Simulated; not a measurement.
# RhI3 monolayer in a perpendicular field, part 2 of 2

Wanted: the out-of-plane response of the RhI3 monolayer. A positive field points along +c.

Plane-wave DFT, PBE-D3(BJ), built-in PAW.

So far. Step 2 (Relaxation): The lattice constant a goes from 6.976 to 6.780 Å.

**3. Single point, field 0**

A sawtooth potential applies the field, turning back in the middle of the vacuum. With the dipole correction the typed value is the field outside the slab. The induced dipole is small, so the SCF threshold is tight.

The cell differs from the one that the last finished run ended in (c 37.381 → 21.031 Å).

Input file input.yaml:

```yaml
crystal:
  lattice:
    - [6.7797648538, 0.0, 0.0]
    - [-3.3898824269, 5.8714485951, 0.0]
    - [0.0, 0.0, 21.0307759105]
  atoms:
    - { symbol: I, position: [0.6478572516, 0.0, 0.4279442679] }
    - { symbol: I, position: [0.0, 0.6478572516, 0.4279442679] }
    - { symbol: I, position: [0.3521427484, 0.3521427484, 0.4279442679] }
    - { symbol: Rh, position: [0.3333333333, 0.6666666667, 0.5] }
    - { symbol: Rh, position: [0.6666666667, 0.3333333333, 0.5] }
    - { symbol: I, position: [0.3521427484, 0.0, 0.5720557321] }
    - { symbol: I, position: [0.0, 0.3521427484, 0.5720557321] }
    - { symbol: I, position: [0.6478572516, 0.6478572516, 0.5720557321] }
kpoints:
  mp_grid: { grid: [6, 6, 1] }
  band_path:
    path: [[0, 0, 0], [0.5, 0, 0], [0.33333333, 0.33333333, 0], [0, 0, 0]]
    npoints: 16
hamiltonian:
  xc: pbe
  dispersion: d3bj
scf:
  occupations: { method: fermi_dirac, width: 0.02585 }
  convergence: { dr2_threshold: 1.0e-10 }
efield:
  axis: 3
  dipole_correction: true
  ramp_position: 0.97
  ramp_width: 0.06
  amplitude: 0
output:
  dos: { projected: true, e_range: [-6, 5] }
  write_potential: true
  write_density: true
  volumetric_format: npy
  elf: true
```

Started as:

```sh
$ dft run input.yaml --threads 4 --pin off --max-ram 6144MiB --backend cpu --events-out ev --progress --plain --runs-dir out
```

Numbers of over 12 decimals in the logs are rounded to 6 here.

What it wrote:

```text
[...]
Crystal: 8 atoms, lattice volume = 837.173 Å³
Basis set: ecut = 420 eV, 16379 PW (Γ)
Bands: 82, of which v1, the nominal top of the filled ones, is band 68 counted from 1 (67 counted from 0)
Symmetry: 6 space group operations
k-points: 7 of 36 (time reversal used)
[...]
SCF iter   1: F=—  HF=-57887.568893 eV  |F-HF|=—  |Δ(HF+E_count)|=         —  Δρ=1.26e-3  dr2=1.21e-2  ethr=1.77e-3  p=0.000 e·Å  D=1.95e-14 V/Å  ΔV_dip=-0.00 eV  dr2_dipole=7.90e-8  V_vac-E_F(+/−)=5.03/5.03 eV  ⟨swp⟩=10.7  Hψ=2793  notcnv=0  defer=10
efield: sawtooth ramp at fractional position 0.9700 (set: `efield.ramp_position`, or a place that a band, a saddle search or an elastic batch's reference lends), width 0.0600; the density the first Hamiltonian is built on has a dipole p = 0.000 e·Å; the dipole correction subtracts the counter field D = 1.95e-14 V/Å, which shifts the + side's vacuum level by -0.00 eV against the − side's; the planar-averaged density in the ramp window peaks in size at 7.7e-6 e/Å³
[...]
SCF iter   2: F=—  HF=-57887.573750 eV  |F-HF|=—  |Δ(HF+E_count)|=   4.86e-3  Δρ=1.07e-3  dr2=9.43e-3  ethr=8.89e-6  p=-0.000 e·Å  D=-4.45e-5 V/Å  ΔV_dip=0.00 eV  dr2_dipole=3.64e-7  V_vac-E_F(+/−)=4.94/4.94 eV  ⟨swp⟩=3.1  Hψ=1290  notcnv=0  defer=52
[...]
SCF iter  13: F=-57887.573841 eV  HF=-57887.573841 eV  |F-HF|=1.24e-10  |Δ(HF+E_count)|=  7.28e-11  Δρ=7.16e-8  dr2=9.52e-11  ethr=1.00e-12  p=-0.000 e·Å  D=-8.65e-8 V/Å  ΔV_dip=0.00 eV  dr2_dipole=9.43e-13  V_vac-E_F(+/−)=4.88/4.88 eV  ⟨swp⟩=14.9  Hψ=2230  notcnv=0
SCF 1 converged in 13 iterations: F = -57887.573841 eV  dr2 = 9.52e-11
[...]
NSCF: frozen V_eff on 49 k-points
efield: sawtooth ramp at fractional position 0.9700 (kept from the solve that this one continues, or follows in the run), width 0.0600; the density the first Hamiltonian is built on has a dipole p = -0.000 e·Å; the dipole correction subtracts the counter field D = -8.65e-8 V/Å, which shifts the + side's vacuum level by +0.00 eV against the − side's; the planar-averaged density in the ramp window peaks in size at 6.5e-6 e/Å³
WARN: The output density's exchange-correlation potential varies sharply where the density is thin. Do not read a vacuum level from v_tot or v_xc, or from such a field of the output density. On a cell that repeats whose density bears no net charge and no dipole along the vacuum's axis use v_es (v_loc + v_h of the components); under efield.dipole_correction with no amplitude use v_es + v_field, which holds any externa [...]
SCF converged after 13 iterations
Free energy (F): -57887.573841 eV
[...]
Internal energy: -57887.573841 eV  (E = F + TS)
E sigma→0 (E₀):  -57887.573841 eV
Fermi energy:    -0.749579 eV
Dipole field:    D = 0.000001 V/Å  (p = 0.000003 e·Å, saw-weighted, corrected)
Work function:   Φ+ = 4.8802 eV   Φ− = 4.8802 eV
Levels:          The Fermi level and band energies are counted from a zero that moves with the ramp; work functions are not
[...]
--- Band table (eV; the first three rows and the last of 7) ---
  k-point 0: bands = [... 64 lower, -2.0271, -2.0271, -1.4802, -1.4802, -0.1103, -0.1103, 0.4885, 0.4885, ... 10 higher]
  k-point 1: bands = [... 64 lower, -1.9629, -1.9374, -1.5688, -1.4235, -0.0997, -0.0626, 0.2398, 0.4194, ... 10 higher]
  k-point 2: bands = [... 64 lower, -1.9647, -1.9070, -1.6770, -1.3934, -0.0690, 0.0307, 0.0817, 0.2247, ... 10 higher]
  k-point 6: bands = [... 64 lower, -1.7750, -1.7750, -1.5648, -1.5648, -0.0396, 0.1264, 0.1264, 0.4157, ... 10 higher]
```

The job ended after 64 s (4 threads of Arm Neoverse V1, shared host; peak memory 2.8 GiB).

This step gave:

| Item | Value |
| --- | --- |
| gap on the k-mesh | 1.283 eV |
| dipole along the normal | 2.55e-6 e·Å |
| gap along the path | 1.282 eV |
| smallest direct gap along the path | 1.287 eV |
| ionisation energy, upper face | 5.523 eV |
| electron affinity, upper face | 4.241 eV |
| gap, the smaller of path and mesh | 1.282 eV |

Running mean over a fixed 2.8 Å (it still follows the layers) of the planar mean; the ramp of the sawtooth is left out. The electron's electrostatic potential energy less the Fermi level by z:

```csv
z (Å),electron's electrostatic potential energy less the Fermi level (eV)
3.0,4.88
3.5,4.88
4.0,4.88
4.5,4.88
5.0,4.88
5.5,4.86
6.0,4.81
6.5,4.59
7.0,3.77
7.5,2.48
8.0,1.17
8.5,-0.328
9.0,-1.99
9.5,-3.48
10.0,-3.94
10.5,-4.10
11.0,-3.95
11.5,-3.53
12.0,-2.10
12.5,-0.424
13.0,1.08
13.5,2.40
14.0,3.69
14.5,4.57
15.0,4.81
15.5,4.86
16.0,4.88
16.5,4.88
17.0,4.88
17.5,4.88
18.0,4.88
```

The density of states has structure finer than the step of the table below, so its rows give means over 0.25 eV, whole bins alone (the curve runs from -6 to 2.63 eV). Peaks (eV: height): -4.620: 53.4, -4.260: 33.5, -1.590: 31.4, -1.290: 62.1, -0.650: 40.0, 0.730: 43.3, 0.890: 35.9.

Table of density of states by energy, zero at the Fermi level of the run, which the smearing sets inside the gap; means over each step:

energy (eV), density of states (states/eV a cell) and a bar:
```
    -5.75        0.0 
    -5.50        4.2 ######
    -5.25        2.8 ####
    -5.00        6.9 ##########
    -4.75       12.5 ##################
    -4.50       17.2 #########################
    -4.25       14.4 #####################
    -4.00        6.8 ##########
    -3.75        4.7 #######
    -3.50       10.4 ###############
    -3.25        7.6 ###########
    -3.00        5.6 ########
    -2.75        9.0 #############
    -2.50        9.1 #############
    -2.25       11.2 #################
    -2.00       11.7 #################
    -1.75        6.4 #########
    -1.50       11.2 ################
    -1.25       16.4 ########################
    -1.00       10.5 ###############
    -0.75       11.8 #################
    -0.50        0.4 #
    -0.25        0.0 
     0.00        0.0 
     0.25        0.0 
     0.50        0.1 
     0.75       20.4 ##############################
     1.00       11.1 ################
     1.25        1.8 ###
     1.50        0.0
```

Projected DOS per atom over height of the atomic layer and energy from the Fermi level. Layers: I3 Rh2 I3 from below.

Values in states/eV, 22 rows by 3 columns, each cell a mean:
```
0.00 0.00 0.00
0.00 0.00 0.00
0.00 0.00 0.00
0.29 0.52 0.29
1.46 3.11 1.46
0.21 0.46 0.21
0.00 0.00 0.00
0.00 0.00 0.00
0.79 1.21 0.79
1.55 3.25 1.55
1.24 2.07 1.24
0.79 1.72 0.79
1.24 2.00 1.24
0.84 0.99 0.84
0.65 1.34 0.65
0.83 1.37 0.83
0.62 0.93 0.62
1.41 2.37 1.41
1.78 3.04 1.78
0.67 0.71 0.67
0.58 0.58 0.58
0.00 0.00 0.00
```
Columns: height of the atomic layer (Å) from 9 to 12.0; rows upwards: energy from the Fermi level (eV) from -5.96 to 2.59.

Electronic bands along the path, in eV, zero at the Fermi level of the run, which the smearing sets inside the gap:

```csv
point,band 65,band 66,band 67,band 68,band 69,band 70,band 71,band 72
Γ,-1.28,-1.28,-0.73,-0.73,0.64,0.64,1.24,1.24
halfway,-1.20,-1.16,-0.88,-0.65,0.66,0.74,0.85,1.08
M,-1.23,-1.05,-0.98,-0.67,0.74,0.76,0.81,0.99
halfway,-1.11,-0.99,-0.97,-0.70,0.73,0.81,0.86,1.06
K,-1.03,-1.03,-0.82,-0.82,0.71,0.88,0.88,1.17
halfway,-1.20,-1.10,-0.89,-0.65,0.64,0.78,0.79,1.11
Γ,-1.28,-1.28,-0.73,-0.73,0.64,0.64,1.24,1.24
```

ELF in the ca plane at fractional y = 0.333, with atoms of I and Rh within 0.2 Å of it. It is the smooth field of the valence electrons, not physical close to the nuclei.

Ten even steps from '0' (0.00) to '9' (0.81), each cell a mean:
```
00000000000000000000000037742368986310000000
00000000000000000001111126765679985200000000
00000000000000000001112223677788853100000000
00000000000000000001123563246665320000000000
00000000000000000001124797432211000000000000
00000000000000000000136999742100000000000000
00000000000000000001235899732100000000000000
00000000000000001234432477422100000000000000
00000000000000135787775334221110000000000000
00000000000001368987677632111110000000000000
00000000000002479985346741000000000000000000
00000000000002479973336751000000000000000000
00000000000001479985347751000000000000000000
00000000000001257987678731123321000000000000
00000000000000125788887512577776420000000000
00000000000000001245653114887788752100000000
00000000000000000001110027765578974200000000
00000000000000000000000037743368985310000000
```
Columns run along c (16.0 Å, from fractional 0.08 to 0.84 of the cell), rows up along a (6.8 Å). Atoms in or near the plane, at fractional coordinates: I at (0.43, 0.35), Rh at (0.50, 0.67), I at (0.57, 0.00).

Valence density in the ca plane at fractional y = 0.333, with atoms of I and Rh within 0.2 Å of it. It is the smooth field of the valence electrons, not physical close to the nuclei.

Values in e/Å³, 10 rows by 16 columns, each cell a mean:
```
 0  0  0  0  0  0  0  0  0  1  7  1  0  0  0  0
 0  0  0  0  0  0  0  0  0  1  1  0  0  0  0  0
 0  0  0  0  0  0  0  0  4  4  0  0  0  0  0  0
 0  0  0  0  0  0  0  0  6  6  0  0  0  0  0  0
 0  0  0  0  0  0  0  0  1  1  0  0  0  0  0  0
 0  0  0  0  0  0  1  3  1  0  0  0  0  0  0  0
 0  0  0  0  0  0  1 11  1  0  0  0  0  0  0  0
 0  0  0  0  0  0  0  2  0  0  0  0  0  0  0  0
 0  0  0  0  0  0  0  0  0  0  1  0  0  0  0  0
 0  0  0  0  0  0  0  0  0  1  9  1  0  0  0  0
```
Columns run along c (16.0 Å, from fractional 0.08 to 0.84 of the cell), rows up along a (6.8 Å). Atoms in or near the plane, at fractional coordinates: I at (0.43, 0.35), Rh at (0.50, 0.67), I at (0.57, 0.00).

Electrostatic potential energy in the ca plane at fractional y = 0.333, with atoms of I and Rh within 0.2 Å of it. With pseudopotentials it is smooth inside the atoms' cores, unlike the true potential.

Ten even steps from '0' (-21 eV) to '9' (4 eV), each cell a mean:
```
99999999999999999999999986149822799999999999
99999999999999999999999987302105899999999999
99999999999999999999998876632257999999999999
99999999999999999999986311467789999999999999
99999999999999999999972000058999999999999999
99999999999999999999961000048999999999999999
99999999999999999999871000058999999999999999
99999999999999999998874000278999999999999999
99999999999999999986556545789999999999999999
99999999999999999740003688999999999999999999
99999999999999998604740489999999999999999999
99999999999999998507981389999999999999999999
99999999999999998504850489999999999999999999
99999999999999999730113799999999999999999999
99999999999999999875457899877788999999999999
99999999999999999998889998631147999999999999
99999999999999999999999997214304899999999999
99999999999999999999999996049922799999999999
```
Columns run along c (16.0 Å, from fractional 0.08 to 0.84 of the cell; values clipped at the 3rd and 97th percentile), rows up along a (6.8 Å). Atoms in or near the plane, at fractional coordinates: I at (0.43, 0.35), Rh at (0.50, 0.67), I at (0.57, 0.00).

The gap is 1.28 eV, with the valence edge 5.52 eV and the conduction edge 4.24 eV under the upper vacuum level. Spin-orbit coupling, left out in this run, matters for the bands of elements this heavy.

**4. Atoms held, field 0.1 V/Å**

Changes to input.yaml since step 3:

```diff
@@ -30,5 +30,4 @@
   ramp_width: 0.06
-  amplitude: 0
+  amplitude: 0.1
 output:
-  dos: { projected: true, e_range: [-6, 5] }
   write_potential: true
@@ -36,2 +35 @@
   volumetric_format: npy
-  elf: true
```

What it wrote:

```text
[...]
Crystal: 8 atoms, lattice volume = 837.173 Å³
Basis set: ecut = 420 eV, 16379 PW (Γ)
Bands: 82, of which v1, the nominal top of the filled ones, is band 68 counted from 1 (67 counted from 0)
Symmetry: 6 space group operations
k-points: 7 of 36 (time reversal used)
[...]
k-point 0: bands = [... 64 lower, -2.0277, -2.0277, -1.4806, -1.4806, -0.1109, -0.1109, 0.4880, 0.4880, ... 10 higher]
  k-point 1: bands = [... 64 lower, -1.9635, -1.9379, -1.5692, -1.4239, -0.1002, -0.0632, 0.2393, 0.4189, ... 10 higher]
  k-point 2: bands = [... 64 lower, -1.9653, -1.9078, -1.6772, -1.3938, -0.0695, 0.0302, 0.0812, 0.2242, ... 10 higher]
  k-point 6: bands = [... 64 lower, -1.7759, -1.7759, -1.5650, -1.5650, -0.0402, 0.1258, 0.1258, 0.4152, ... 10 higher]
[key lines of the parts left out:]
SCF converged after 12 iterations
Free energy (F): -57887.579762 eV
Fermi energy:    -0.750057 eV
Dipole field:    D = 0.025596 V/Å  (p = 0.118421 e·Å, saw-weighted, corrected)
```

Run time: 64 s. Hardware: 4 threads; peak memory 2.6 GiB; 4.2 min of CPU time.

The dipole is 0.118 e·Å, and the gap 1.282 eV.

**5. Single point, field -0.1 V/Å**

Changes to input.yaml since step 4:

```diff
@@ -30,3 +30,3 @@
   ramp_width: 0.06
-  amplitude: 0.1
+  amplitude: -0.1
 output:
```

What it wrote:

```text
[...]
Crystal: 8 atoms, lattice volume = 837.173 Å³
Basis set: ecut = 420 eV, 16379 PW (Γ)
Bands: 82, of which v1, the nominal top of the filled ones, is band 68 counted from 1 (67 counted from 0)
Symmetry: 6 space group operations
k-points: 7 of 36 (time reversal used)
[...]
k-point 0: bands = [... 64 lower, -2.0277, -2.0277, -1.4806, -1.4806, -0.1109, -0.1109, 0.4880, 0.4880, ... 10 higher]
  k-point 1: bands = [... 64 lower, -1.9635, -1.9379, -1.5692, -1.4239, -0.1002, -0.0632, 0.2393, 0.4189, ... 10 higher]
  k-point 2: bands = [... 64 lower, -1.9653, -1.9078, -1.6772, -1.3938, -0.0695, 0.0302, 0.0812, 0.2242, ... 10 higher]
  k-point 6: bands = [... 64 lower, -1.7759, -1.7759, -1.5650, -1.5650, -0.0402, 0.1258, 0.1258, 0.4152, ... 10 higher]
[key lines of the parts left out:]
SCF converged after 12 iterations
Free energy (F): -57887.579762 eV
Fermi energy:    -0.750057 eV
Dipole field:    D = -0.025596 V/Å  (p = -0.118421 e·Å, saw-weighted, corrected)
```

Run time: 64 s. Hardware: 4 threads; peak memory 2.6 GiB.

The dipole is -0.118 e·Å, and the gap 1.282 eV.

**6. Response, atoms held**

This step: plane-wave DFT, PBE-D3(BJ), built-in PAW; response to a field along the normal, atoms held.

The dipoles give the slope, and the difference of two potentials shows where the field is screened.

Numbers from this step:

| Item | Value |
| --- | --- |
| equivalent conductor thickness p/(ε₀AE) | 5.383 Å |
| distance between the outer atoms | 3.031 Å |

Dipole of the cell against applied field:

```csv
applied field (V/Å),dipole of the cell (e·Å)
-0.1000,-0.118
0.0000,2.6e-6
0.1000,0.118
```

Local field over the applied field, running mean. From the potentials at -0.1 and 0.1 V/Å; running mean over 2.5 Å. Table of local field over applied field by z:

z (Å), local field over applied field and a bar:
```
     4.09      0.999 ##############################
     4.38      0.998 ##############################
     4.82      0.995 ##############################
     5.11      0.992 ##############################
     5.55      0.980 #############################
     5.84      0.964 #############################
     6.13      0.938 ############################
     6.57      0.868 ##########################
     6.86      0.798 ########################
     7.16      0.712 #####################
     7.59      0.566 ################
     7.89      0.463 #############
     8.32      0.312 ########
     8.62      0.224 #####
     8.91      0.155 ###
     9.35      0.092 #
     9.64      0.073 #
     9.93      0.060 
    10.37      0.051 
    10.66      0.051 
    11.10      0.060 
    11.39      0.073 #
    11.68      0.092 #
    12.12      0.155 ###
    12.41      0.224 #####
    12.71      0.312 ########
    13.14      0.463 #############
    13.44      0.566 ################
    13.87      0.712 #####################
    14.17      0.798 ########################
    14.46      0.868 ##########################
    14.90      0.938 ############################
    15.19      0.964 #############################
    15.48      0.980 #############################
    15.92      0.992 ##############################
    16.21      0.995 ##############################
    16.65      0.998 ##############################
    16.94      0.999 ##############################
```

Electrons, planar mean, per unit field. The induced electron density by z:

```csv
z (Å),induced electron density (e/Å³ per V/Å)
4.09,3.8e-6
4.38,7.4e-6
4.82,2.0e-5
5.11,3.7e-5
5.55,9.5e-5
5.84,1.7e-4
6.13,3.1e-4
6.57,7.0e-4
6.86,0.00117
7.16,0.00186
7.59,0.00306
7.89,0.00334
8.32,0.00189
8.62,0.00129
8.91,0.00123
9.35,1.4e-4
9.64,-1.7e-4
9.93,-8.2e-4
10.37,1.3e-5
10.66,-1.3e-5
11.10,8.2e-4
11.39,1.7e-4
11.68,-1.4e-4
12.12,-0.00123
12.41,-0.00129
12.71,-0.00189
13.14,-0.00334
13.44,-0.00306
13.87,-0.00186
14.17,-0.00117
14.46,-7.0e-4
14.90,-3.1e-4
15.19,-1.7e-4
15.48,-9.5e-5
15.92,-3.7e-5
16.21,-2.0e-5
16.65,-7.4e-6
16.94,-3.8e-6
```

The smaller of the gaps on the path and on the k-mesh, counted as 0 under 0.03 eV. The gap stays at 1.28 eV for applied field from -0.1 to 0.1 V/Å.

By hand: between -0.1 and 0.1 V/Å the dipole changes by 0.2368 e·Å, a slope of 1.184 e·Å²/V. A perfect conductor of thickness t has p = ε₀AEt, so t = 180.95 × 1.184 / 39.807 = 5.38 Å (e/ε₀ = 180.95 V·Å, A in Å²).

The induced dipole is that of a conductor 5.38 Å thick.

**7. Results**

```
gap without field                          : 1.28 eV
ionisation energy, upper face              : 5.52 eV
electron affinity, upper face              : 4.24 eV
equivalent conductor thickness, atoms held : 5.38 Å
```

**Reading.** The induced dipole equals that of a perfect conductor 5.38 Å thick, while the outer atoms lie 3.03 Å apart; an out-of-plane ε follows only once a thickness t is chosen, by 1 − 1/ε = 5.38 Å / t. The gap stays within 0.01 eV of 1.28 eV over the fields run, up to 0.1 V/Å in size. Semilocal functionals give gaps that are too small, and excitons are not included. Spin-orbit coupling is left out, which matters for the bands of elements this heavy.

[Logs are printed without paths, hosts, clocks, repeated set-up lines and the standing remarks that a program may print on its own settings, such as how far it seeks lower states.]

[Hosts, paths, dates, database ids (printed as entryN), source tags and the programs' standing remarks are cut or masked in the printed files.]

[Maps of the electrostatic potential energy from the program leave out the sawtooth potential of an applied field or a dipole correction, so their vacuum need not be flat; planar profiles and work functions include it.]

[The density of states shown here was stored with 400 of the rows of the run's finer table, so its peaks can read low, often by over a quarter, or be missed, and its means over a window can be off by a tenth or more.]
